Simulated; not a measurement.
## W(100) slab, 5 layers, mode at q = (-0.5, -0.5, 0) of 100.8i cm⁻¹, pattern of space group no. 67: energy from the parent against largest atomic shift, fitted and tested on a withheld row

System: W(100) slab, 5 layers, mode at q = (-0.5, -0.5, 0) of 100.8i cm⁻¹, pattern of space group no. 67, 10 W in the cell. Cell as run: a = 4.356, b = 4.356, c = 36.460 Å, angles 90.0, 90.0, 90.0°, 10 atoms. From the study “What W(100) slab, 5 layers distorts into”.

Method: DFT PBEsol, scalar-relativistic, plane waves, PAW; PAW set soft_1. Settings shared by all rows: cutoff 420 eV, Methfessel-Paxton occupations, smearing width 0.2 eV. Each path keeps the symmetry of its pattern, so a lower phase may lie along a pattern not tried. The q mesh stands for a supercell only 6.2 Å across, so branches between the solved wavevectors are rough. In a sheet or slab the interpolated bending branch near Γ is rough, since the rotational sum rule isn't imposed. Spin-orbit coupling is left out, which can matter for the heavy elements here. The starting cell was built on a prototype and not taken from a measurement.

Computed values, one withheld:

| largest atomic shift (Å) | energy from the parent (meV/atom) |
| --- | --- |
| 0 | 0.00 |
| 0.04 | -2.28 |
| 0.08 | ? |
| 0.14 | -19.74 |
| 0.22 | -19.97 |
| 0.32 | 45.95 |

What energy from the parent should the row at largest atomic shift = 0.08 Å hold? Fit a suitable law to the other rows.

**Law.** Measured from the parent, where it is zero, the energy is expanded in even powers of the amplitude, as for a mode whose two signs are alike. In symbols, E = c2 u² + c4 u⁴ + c6 u⁶, with energy from the parent in meV/atom.

**Fit.** Least squares on 4 rows gives c2 = -1465.49, c4 = 24496.6 and c6 = -56670.9.

| largest atomic shift (Å) | computed | fit | computed − fit |
| --- | --- | --- | --- |
| 0.04 | -2.28 | -2.282 | 0.002 |
| 0.14 | -19.74 | -19.740 | 0.000 |
| 0.22 | -19.97 | -19.970 | 0.000 |
| 0.32 | 45.95 | 45.949 | 0.001 |

The quadratic term is negative, so the parent is unstable along this mode; the fit's minimum lies at u = 0.184 Å, 23.7 meV/atom down.

**Prediction.** At largest atomic shift = 0.08 Å the law predicts -8.391 meV/atom. The computed value is -8.08 meV/atom, 0.311 above the prediction. The row lies between fitted rows, so this is an interpolation.

Measured cost of this study's runs, whether or not they are used above (PBEsol, W, cutoff 420 eV), all on 8 threads of Arm Neoverse V1, shared host:

| run | atoms | k-mesh | q-mesh | runs | wall time |
| --- | --- | --- | --- | --- | --- |
| SCF | 5 | 6×6×1 | – | 1 | 2.1 s |
| cell relaxation | 5 | 6×6×1 | – | 1 | 19 s |
| cell relaxation | 5 | 12×12×1 | – | 2 | 23 to 32 s each |
| DFPT phonons | 5 | 12×12×1 | – | 1 | 3 min |
| DFPT phonons | 5 | 12×12×1 | 2×2×1 | 1 | 8.6 min |
| SCF | 10 | 8×8×1 | – | 13 | 9.9 to 25 s each |
| cell relaxation | 10 | 8×8×1 | – | 1 | 2.6 min |

[Hosts, paths, dates, database ids (printed as entryN), source tags and the programs' standing remarks are cut or masked in the printed files.]
